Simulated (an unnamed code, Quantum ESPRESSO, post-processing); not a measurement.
# Thickness dependence of 1T-SnS2, part 5 of 8

Aim: screening, gap and ionisation potential of 1T-SnS2 against the number of layers.

Quantum ESPRESSO 7.5; plane-wave DFT, PBEsol, GBRV ultrasoft pseudopotentials; geometry by the unnamed code with PAW datasets.

So far. Step 7 (Band structure, 1 layer: no field): Along this path the valence top lies between Γ and M and the conduction bottom at M. Step 13 (Electrostatic potential, 2 layers): The slope in the vacuum is 0.100 eV/Å for an applied 0.10 V/Å, as it should be.

## (14) Bands along a path, 2 layers: no field

Input file n2.f0.bands.in:

```
&control
  prefix = 'n2.f0.bands'
  outdir = './out'
  pseudo_dir = './pseudo'
  calculation = 'bands'
  tefield = .true.
  dipfield = .true.
/
&system
  ibrav = 0
  nat = 6
  ntyp = 2
  ecutwfc = 40
  ecutrho = 200
  occupations = 'smearing'
  smearing = 'fd'
  degauss = 0.004
  edir = 3
  emaxpos = 0.97
  eopreg = 0.04
  eamp = 0.0
  nbnd = 30
/
&electrons
  conv_thr = 1e-07
  mixing_beta = 0.4
  electron_maxstep = 120
  mixing_mode = 'local-TF'
/
ATOMIC_SPECIES
  S   32.0600  s_pbesol_v1.4.uspp.F.UPF
  Sn  118.7100  sn_pbesol_v1.4.uspp.F.UPF
CELL_PARAMETERS angstrom
  3.66743814286107 0.00000000000000 -0.00000000000000
  -1.83371907143054 3.17609459852571 -0.00000000000000
  -0.00000000000000 -0.00000000000000 23.93033368530000
ATOMIC_POSITIONS crystal
  S   0.666666666667 0.333333333333 0.316645672897
  Sn  0.000000000000 0.000000000000 0.378600304442
  S   0.333333333333 0.666666666667 0.440435154851
  S   0.666666666667 0.333333333333 0.559564817876
  Sn  0.000000000000 0.000000000000 0.621399754467
  S   0.333333333333 0.666666666667 0.683354295467
K_POINTS crystal_b
4
  0.0000000000 0.0000000000 0.0000000000 12
  0.5000000000 0.0000000000 0.0000000000 12
  0.3333333333 0.3333333333 0.0000000000 12
  0.0000000000 0.0000000000 0.0000000000 1
```

The run is started by

```bash
> cp -r out/n2.f0.save out/n2.f0.bands.save
> cp out/n2.f0.xml out/n2.f0.bands.xml
> OMP_NUM_THREADS=1 mpirun -n 4 pw.x -nk 4 -in n2.f0.bands.in > n2.f0.bands.out
```

The log of the run:

```text
[banner, memory and clock lines left out]
Program PWSCF v.7.5 starts

          URL

     Presently no symmetry can be used with electric field

     Atomic positions and unit cell read from directory:
     ./out/n2.f0.bands.save/

     G-vector sticks info

     bravais-lattice index     =            0
     lattice parameter (alat)  =       6.9305  a.u.
     unit-cell volume          =    1881.0554 (a.u.)^3
     number of atoms/cell      =            6
     number of atomic types    =            2
     number of electrons       =        52.00
     number of Kohn-Sham states=           30
     kinetic-energy cutoff     =      40.0000  Ry
     charge density cutoff     =     200.0000  Ry
     Exchange-correlation= SLA  PW   PSX  PSC
                           (   1   4  10   8   0   0   0)

     celldm(1)=   6.930454  celldm(2)=   0.000000  celldm(3)=   0.000000
     celldm(4)=   0.000000  celldm(5)=   0.000000  celldm(6)=   0.000000

     crystal axes: (cart. coord. in units of alat)
               a(1) = (   1.000000   0.000000  -0.000000 )
               a(2) = (  -0.500000   0.866025  -0.000000 )
               a(3) = (  -0.000000  -0.000000   6.525082 )

     reciprocal axes: (cart. coord. in units 2 pi/alat)
               b(1) = (  1.000000  0.577350  0.000000 )
               b(2) = (  0.000000  1.154701  0.000000 )
               b(3) = (  0.000000  0.000000  0.153255 )

     PseudoPot. # 1 for S  read from file:
     ./pseudo/s_pbesol_v1.4.uspp.F.UPF
     Pseudo is Ultrasoft + core correction, Zval =  6.0
     Generated by new atomic code, or converted to UPF format
     Using radial grid of  907 points,  6 beta functions with:
                l(1) =   0
                l(2) =   0
                l(3) =   1
                l(4) =   1
                l(5) =   2
                l(6) =   2
     Q(r) pseudized with  8 coefficients,  rinner =    1.300   1.300   1.300
                                                       1.300   1.300

     PseudoPot. # 2 for Sn read from file:
     ./pseudo/sn_pbesol_v1.4.uspp.F.UPF
     Pseudo is Ultrasoft + core correction, Zval = 14.0
     Generated by new atomic code, or converted to UPF format
     Using radial grid of  891 points,  6 beta functions with:
                l(1) =   0
                l(2) =   0
                l(3) =   1
                l(4) =   1
                l(5) =   2
                l(6) =   2
     Q(r) pseudized with  8 coefficients,  rinner =    1.350   1.350   1.350
                                                       1.350   1.350

     atomic species   valence    mass     pseudopotential
     S                 6.00    32.06000     S ( 1.00)
     Sn               14.00   118.71000     Sn( 1.00)

     No symmetry found

   Cartesian axes

     site n.     atom                  positions (alat units)
         1        S      tau(   1) = (   0.5000000   0.2886751   2.0661389  )
         2        Sn     tau(   2) = (   0.0000000   0.0000000   2.4703979  )
         3        S      tau(   3) = (  -0.0000000   0.5773503   2.8738754  )
         4        S      tau(   4) = (   0.5000000   0.2886751   3.6512062  )
         5        Sn     tau(   5) = (   0.0000000   0.0000000   4.0546842  )
         6        S      tau(   6) = (  -0.0000000   0.5773503   4.4589426  )

     number of k points=    37  Fermi-Dirac smearing, width (Ry)=  0.0040
                       cart. coord. in units 2pi/alat
        k(    1) = (   0.0000000   0.0000000   0.0000000), wk =   0.0540541
        k(    2) = (   0.0416667   0.0240563   0.0000000), wk =   0.0540541
        k(    3) = (   0.0833333   0.0481125   0.0000000), wk =   0.0540541
        k(    4) = (   0.1250000   0.0721688   0.0000000), wk =   0.0540541
        k(    5) = (   0.1666667   0.0962250   0.0000000), wk =   0.0540541
        k(    6) = (   0.2083333   0.1202813   0.0000000), wk =   0.0540541
        k(    7) = (   0.2500000   0.1443376   0.0000000), wk =   0.0540541
        k(    8) = (   0.2916667   0.1683938   0.0000000), wk =   0.0540541
        k(    9) = (   0.3333333   0.1924501   0.0000000), wk =   0.0540541
        k(   10) = (   0.3750000   0.2165064   0.0000000), wk =   0.0540541
        k(   11) = (   0.4166667   0.2405626   0.0000000), wk =   0.0540541
        k(   12) = (   0.4583333   0.2646189   0.0000000), wk =   0.0540541
        k(   13) = (   0.5000000   0.2886751   0.0000000), wk =   0.0540541
        k(   14) = (   0.4861111   0.3127314   0.0000000), wk =   0.0540541
        k(   15) = (   0.4722222   0.3367877   0.0000000), wk =   0.0540541
        k(   16) = (   0.4583333   0.3608439   0.0000000), wk =   0.0540541
        k(   17) = (   0.4444444   0.3849002   0.0000000), wk =   0.0540541
        k(   18) = (   0.4305556   0.4089564   0.0000000), wk =   0.0540541
        k(   19) = (   0.4166667   0.4330127   0.0000000), wk =   0.0540541
        k(   20) = (   0.4027778   0.4570690   0.0000000), wk =   0.0540541
        k(   21) = (   0.3888889   0.4811252   0.0000000), wk =   0.0540541
        k(   22) = (   0.3750000   0.5051815   0.0000000), wk =   0.0540541
        k(   23) = (   0.3611111   0.5292377   0.0000000), wk =   0.0540541
        k(   24) = (   0.3472222   0.5532940   0.0000000), wk =   0.0540541
        k(   25) = (   0.3333333   0.5773503   0.0000000), wk =   0.0540541
        k(   26) = (   0.3055556   0.5292377   0.0000000), wk =   0.0540541
        k(   27) = (   0.2777778   0.4811252   0.0000000), wk =   0.0540541
        k(   28) = (   0.2500000   0.4330127   0.0000000), wk =   0.0540541
        k(   29) = (   0.2222222   0.3849002   0.0000000), wk =   0.0540541
        k(   30) = (   0.1944444   0.3367877   0.0000000), wk =   0.0540541
        k(   31) = (   0.1666667   0.2886751   0.0000000), wk =   0.0540541
        k(   32) = (   0.1388889   0.2405626   0.0000000), wk =   0.0540541
        k(   33) = (   0.1111111   0.1924501   0.0000000), wk =   0.0540541
        k(   34) = (   0.0833333   0.1443376   0.0000000), wk =   0.0540541
        k(   35) = (   0.0555556   0.0962250   0.0000000), wk =   0.0540541
        k(   36) = (   0.0277778   0.0481125   0.0000000), wk =   0.0540541
        k(   37) = (   0.0000000   0.0000000   0.0000000), wk =   0.0540541

     Dense  grid:    89939 G-vectors     FFT dimensions: (  32,  32, 216)

     Smooth grid:    63999 G-vectors     FFT dimensions: (  27,  27, 192)

     The potential is recalculated from file :
     ./out/n2.f0.bands.save/charge-density

     negative rho (up, down):  4.866E-05 0.000E+00

     Adding external electric field

     Computed dipole along edir(3) :
        Dipole               -0.0000 Ry au,         -0.0001 Debye
        Dipole field         -0.0000 Ry au,

[...]
-0.8025  -0.6079   1.1026   1.2555   4.2194   4.3318

          k = 0.4722 0.3368 0.0000 (  8045 PWs)   bands (ev):

   -21.1777 -21.1774 -21.0742 -21.0739 -21.0735 -21.0733 -21.0076 -21.0073
   -21.0054 -21.0052 -12.0137 -11.9486 -11.4545 -11.4172  -7.2174  -7.1321
    -4.8999  -4.6278  -2.8681  -2.8414  -2.6715  -2.2787  -1.1143  -0.8759
    -0.8298  -0.6696   1.2038   1.3400   4.3478   4.4302

          k = 0.4583 0.3608 0.0000 (  8043 PWs)   bands (ev):

   -21.1750 -21.1747 -21.0767 -21.0764 -21.0719 -21.0717 -21.0079 -21.0076
   -21.0071 -21.0068 -11.9899 -11.9260 -11.4458 -11.4098  -7.2198  -7.1447
    -4.8657  -4.5931  -3.0183  -2.9747  -2.6931  -2.3413  -1.1334  -0.9340
    -0.8614  -0.7106   1.3572   1.4596   4.5456   4.5786

          k = 0.4444 0.3849 0.0000 (  8045 PWs)   bands (ev):

   -21.1714 -21.1711 -21.0801 -21.0799 -21.0696 -21.0694 -21.0093 -21.0090
   -21.0083 -21.0080 -11.9572 -11.8952 -11.4347 -11.4007  -7.2244  -7.1631
    -4.8181  -4.5449  -3.2069  -3.1297  -2.7124  -2.4428  -1.1546  -1.0629
    -0.8874  -0.7072   1.5438   1.5908   4.7541   4.7918

          k = 0.4306 0.4090 0.0000 (  8033 PWs)   bands (ev):

   -21.1669 -21.1666 -21.0843 -21.0841 -21.0668 -21.0665 -21.0120 -21.0117
   -21.0089 -21.0086 -11.9163 -11.8567 -11.4226 -11.3911  -7.2321  -7.1875
    -4.7576  -4.4835  -3.4070  -3.2904  -2.7434  -2.5823  -1.2123  -1.1718
    -0.9049  -0.6923   1.7116   1.7436   4.9277   5.0582

          k = 0.4167 0.4330 0.0000 (  8051 PWs)   bands (ev):

   -21.1617 -21.1615 -21.0893 -21.0891 -21.0633 -21.0631 -21.0151 -21.0148
   -21.0095 -21.0092 -11.8681 -11.8117 -11.4108 -11.3827  -7.2438  -7.2180
    -4.6848  -4.4094  -3.6012  -3.4441  -2.7975  -2.7523  -1.3482  -1.1826
    -0.9145  -0.6803   1.8061   1.9379   5.0740   5.2906

          k = 0.4028 0.4571 0.0000 (  8059 PWs)   bands (ev):

   -21.1561 -21.1558 -21.0949 -21.0946 -21.0594 -21.0592 -21.0185 -21.0183
   -21.0102 -21.0099 -11.8137 -11.7613 -11.4014 -11.3777  -7.2600  -7.2535
    -4.6007  -4.3234  -3.7770  -3.5810  -2.9421  -2.8829  -1.4497  -1.1904
    -0.9164  -0.6751   1.8676   2.1114   5.1845   5.3738

          k = 0.3889 0.4811 0.0000 (  8057 PWs)   bands (ev):

   -21.1501 -21.1498 -21.1009 -21.1006 -21.0551 -21.0548 -21.0221 -21.0219
   -21.0110 -21.0107 -11.7544 -11.7069 -11.3967 -11.3785  -7.2921  -7.2802
    -4.5068  -4.2268  -3.9257  -3.6944  -3.1401  -3.0010  -1.5069  -1.2020
    -0.9089  -0.6781   1.8980   2.2532   5.2627   5.3339

          k = 0.3750 0.5052 0.0000 (  8051 PWs)   bands (ev):

   -21.1439 -21.1437 -21.1071 -21.1069 -21.0505 -21.0502 -21.0259 -21.0257
   -21.0118 -21.0115 -11.6918 -11.6503 -11.3993 -11.3878  -7.3306  -7.3030
    -4.4058  -4.1222  -4.0417  -3.7802  -3.3347  -3.1432  -1.5205  -1.2247
    -0.8903  -0.6901   1.9053   2.3575   5.2860   5.3124

          k = 0.3611 0.5292 0.0000 (  8049 PWs)   bands (ev):

   -21.1377 -21.1375 -21.1135 -21.1132 -21.0458 -21.0456 -21.0298 -21.0295
   -21.0125 -21.0123 -11.6277 -11.5935 -11.4119 -11.4082  -7.3644  -7.3251
    -4.3040  -4.1236  -4.0126  -3.8368  -3.5128  -3.2932  -1.4985  -1.2628
    -0.8607  -0.7114   1.9001   2.4244   5.2623   5.3345

          k = 0.3472 0.5533 0.0000 (  8053 PWs)   bands (ev):

   -21.1316 -21.1314 -21.1197 -21.1194 -21.0413 -21.0411 -21.0336 -21.0333
   -21.0131 -21.0128 -11.5647 -11.5400 -11.4411 -11.4364  -7.3885  -7.3421
    -4.2170  -4.1689  -3.9149  -3.8651  -3.6526  -3.4247  -1.4501  -1.3166
    -0.8230  -0.7420   1.8919   2.4586   5.2678   5.3291

          k = 0.3333 0.5774 0.0000 (  8073 PWs)   bands (ev):

   -21.1260 -21.1258 -21.1254 -21.1252 -21.0373 -21.0373 -21.0371 -21.0371
   -21.0134 -21.0131 -11.5140 -11.5139 -11.4666 -11.4663  -7.3976  -7.3490
    -4.1809  -4.1809  -3.8707  -3.8707  -3.7102  -3.4846  -1.3838  -1.3838
    -0.7811  -0.7811   1.8880   2.4681   5.2987   5.2987

          k = 0.3056 0.5292 0.0000 (  8049 PWs)   bands (ev):

   -21.1363 -21.1360 -21.1147 -21.1145 -21.0441 -21.0438 -21.0323 -21.0321
   -21.0120 -21.0117 -11.6574 -11.6197 -11.3946 -11.3863  -7.3540  -7.3124
    -4.2938  -4.1338  -3.9888  -3.8202  -3.5402  -3.3003  -1.5409  -1.2308
    -0.8704  -0.7003   1.9088   2.4463   5.1886   5.4030

          k = 0.2778 0.4811 0.0000 (  8061 PWs)   bands (ev):

   -21.1440 -21.1437 -21.1052 -21.1049 -21.0497 -21.0495 -21.0319 -21.0317
   -21.0087 -21.0084 -11.8807 -11.8223 -11.3493 -11.3115  -7.2143  -7.1876
    -4.4061  -4.1879  -3.9146  -3.7117  -3.2300  -2.9810  -1.6888  -1.1554
    -0.8827  -0.6448   1.9725   2.4112   5.0724   5.4739

          k = 0.2500 0.4330 0.0000 (  8063 PWs)   bands (ev):

   -21.1482 -21.1479 -21.0973 -21.0970 -21.0538 -21.0535 -21.0340 -21.0338
   -21.0064 -21.0062 -12.1537 -12.0788 -11.3534 -11.2824  -6.9837  -6.9704
    -4.4034  -4.2145  -3.6915  -3.5940  -2.8838  -2.6306  -1.7703  -1.2281
    -0.7457  -0.6325   2.0678   2.3857   5.0065   5.4155

          k = 0.2222 0.3849 0.0000 (  8069 PWs)   bands (ev):

   -21.1486 -21.1483 -21.0913 -21.0911 -21.0561 -21.0559 -21.0369 -21.0367
   -21.0073 -21.0070 -12.4517 -12.3648 -11.4089 -11.3044  -6.6875  -6.6772
    -4.2672  -4.1107  -3.4988  -3.4329  -2.5309  -2.2745  -1.7372  -1.2986
    -0.6693  -0.5946   2.1795   2.3749   5.0064   5.3109

          k = 0.1944 0.3368 0.0000 (  8069 PWs)   bands (ev):

   -21.1455 -21.1453 -21.0875 -21.0873 -21.0566 -21.0564 -21.0398 -21.0395
   -21.0116 -21.0114 -12.7519 -12.6568 -11.5080 -11.3729  -6.3657  -6.3368
    -4.0059  -3.8726  -3.4101  -3.1714  -2.1917  -1.9313  -1.5838  -1.2955
    -0.7460  -0.4798   2.2975   2.3805   5.0366   5.2303

          k = 0.1667 0.2887 0.0000 (  8043 PWs)   bands (ev):

   -21.1396 -21.1393 -21.0861 -21.0859 -21.0555 -21.0552 -21.0423 -21.0421
   -21.0187 -21.0185 -13.0362 -12.9357 -11.6361 -11.4753  -6.0707  -5.9869
    -3.6476  -3.5129  -3.2537  -2.9177  -1.8868  -1.6168  -1.3554  -1.1959
    -0.8379  -0.4138   2.4071   2.4172   5.0073   5.1461

          k = 0.1389 0.2406 0.0000 (  8025 PWs)   bands (ev):

   -21.1319 -21.1316 -21.0871 -21.0868 -21.0528 -21.0526 -21.0449 -21.0446
   -21.0268 -21.0266 -13.2917 -13.1877 -11.7762 -11.5954  -5.8531  -5.6696
    -3.2398  -3.0531  -2.9368  -2.6491  -1.6461  -1.3382  -1.1235  -1.0241
    -0.8929  -0.3937   2.4595   2.5270   4.8425   4.9543

          k = 0.1111 0.1925 0.0000 (  8009 PWs)   bands (ev):

   -21.1236 -21.1233 -21.0902 -21.0899 -21.0491 -21.0489 -21.0487 -21.0485
   -21.0331 -21.0328 -13.5094 -13.4032 -11.9124 -11.7168  -5.7321  -5.4204
    -2.7907  -2.5221  -2.4595  -2.3262  -1.5120  -1.0987  -0.9885  -0.8366
    -0.8012  -0.4065   2.5304   2.5821   4.5720   4.6354

          k = 0.0833 0.1443 0.0000 (  7987 PWs)   bands (ev):

   -21.1159 -21.1157 -21.0947 -21.0945 -21.0542 -21.0539 -21.0449 -21.0446
   -21.0360 -21.0357 -13.6835 -13.5759 -12.0315 -11.8255  -5.6863  -5.2529
    -2.2871  -1.9689  -1.9309  -1.9243  -1.4638  -0.9065  -0.8834  -0.6852
    -0.6441  -0.4329   2.4936   2.5838   4.2368   4.2450

          k = 0.0556 0.0962 0.0000 (  7947 PWs)   bands (ev):

   -21.1099 -21.1097 -21.0996 -21.0994 -21.0591 -21.0588 -21.0410 -21.0407
   -21.0369 -21.0367 -13.8101 -13.7016 -12.1234 -11.9106  -5.6802  -5.1562
    -1.8571  -1.5212  -1.5093  -1.4090  -1.2846  -0.7668  -0.7550  -0.6094
    -0.5367  -0.4488   2.2237   2.5632   3.8146   3.8456

          k = 0.0278 0.0481 0.0000 (  7915 PWs)   bands (ev):

   -21.1061 -21.1059 -21.1034 -21.1032 -21.0622 -21.0619 -21.0382 -21.0380
   -21.0371 -21.0369 -13.8869 -13.7779 -12.1813 -11.9647  -5.6865  -5.1092
    -1.7445  -1.1377  -1.1115  -1.0040  -1.0020  -0.6929  -0.5969  -0.5962
    -0.5014  -0.4541   1.8970   2.4688   3.4425   3.4807

          k = 0.0000 0.0000 0.0000 (  7897 PWs)   bands (ev):

   -21.1048 -21.1048 -21.1046 -21.1046 -21.0633 -21.0630 -21.0372 -21.0372
   -21.0369 -21.0369 -13.9126 -13.8035 -12.2010 -11.9832  -5.6902  -5.0955
    -1.7371  -0.9310  -0.9310  -0.8692  -0.8692  -0.7281  -0.5501  -0.5501
    -0.4725  -0.4725   1.7417   2.4103   3.2897   3.3233

     XML data file, pseudopotentials, collected wavefunctions

```

Read from the output:

* dipole along the normal: -2.08e-5 e·Å
* valence top, on the run's zero: -0.3594 eV
* conduction bottom, on the run's zero: 1.067 eV
* gap by band count: 1.427 eV

Band numbers count within the set of bands kept for display. Electronic bands along the path, in eV, zero at the highest filled level of the SCF mesh; v1 is the highest filled band, c1 the lowest empty one:

```
  point     v4     v3     v2     v1    c1    c2    c3    c4
      Γ  -0.19  -0.19  -0.11  -0.11  2.10  2.77  3.65  3.68
halfway  -0.91  -0.22  -0.21  -0.05  2.30  2.63  4.70  4.95
      M  -0.74  -0.52  -0.43  -0.22  1.43  1.58  4.53  4.66
halfway  -0.99  -0.82  -0.56  -0.32  2.17  2.30  5.43  5.65
      K  -1.02  -1.02  -0.42  -0.42  2.25  2.83  5.66  5.66
halfway  -1.00  -0.84  -0.48  -0.05  2.77  2.78  5.37  5.51
      Γ  -0.19  -0.19  -0.11  -0.11  2.10  2.77  3.65  3.68
```

Along this path the valence top lies between Γ and M and the conduction bottom at M.

## (15) Polarisability from the dipole between 0 and 0.1 V/A, 2 layers

Read from the output:

```
polarisability a cell      : 9.081 Å³
sheet polarisability 4πα/A : 9.797 Å
```

The change of the potential energy, second field less first by z:

z (Å), change of the potential energy, second field less first (eV) and a bar from the least value:
```
        0     -0.353 ######
        1     -0.606 
        2     -0.506 ##
        3     -0.406 #####
        4     -0.306 #######
        5     -0.207 ##########
        6     -0.115 ############
        7     -0.059 #############
        8     -0.048 ##############
        9     -0.042 ##############
       10     -0.035 ##############
       11     -0.028 ##############
       12      0.001 ###############
       13      0.029 ################
       14      0.035 ################
       15      0.042 ################
       16      0.047 ################
       17      0.061 ################
       18      0.121 ##################
       19      0.215 ####################
       20      0.314 #######################
       21      0.414 #########################
       22      0.514 ############################
       23      0.614 ##############################
```

[end of part 5 of 8]

[Logs are printed without paths, hosts, clocks, repeated set-up lines and the standing remarks that a program may print on its own settings, such as how far it seeks lower states.]

[Hosts, paths, dates, database ids (printed as entryN), source tags and the programs' standing remarks are cut or masked in the printed files.]

[Maps of the electrostatic potential energy from the unnamed code leave out the sawtooth potential of an applied field or a dipole correction, so their vacuum need not be flat; planar profiles and work functions include it.]
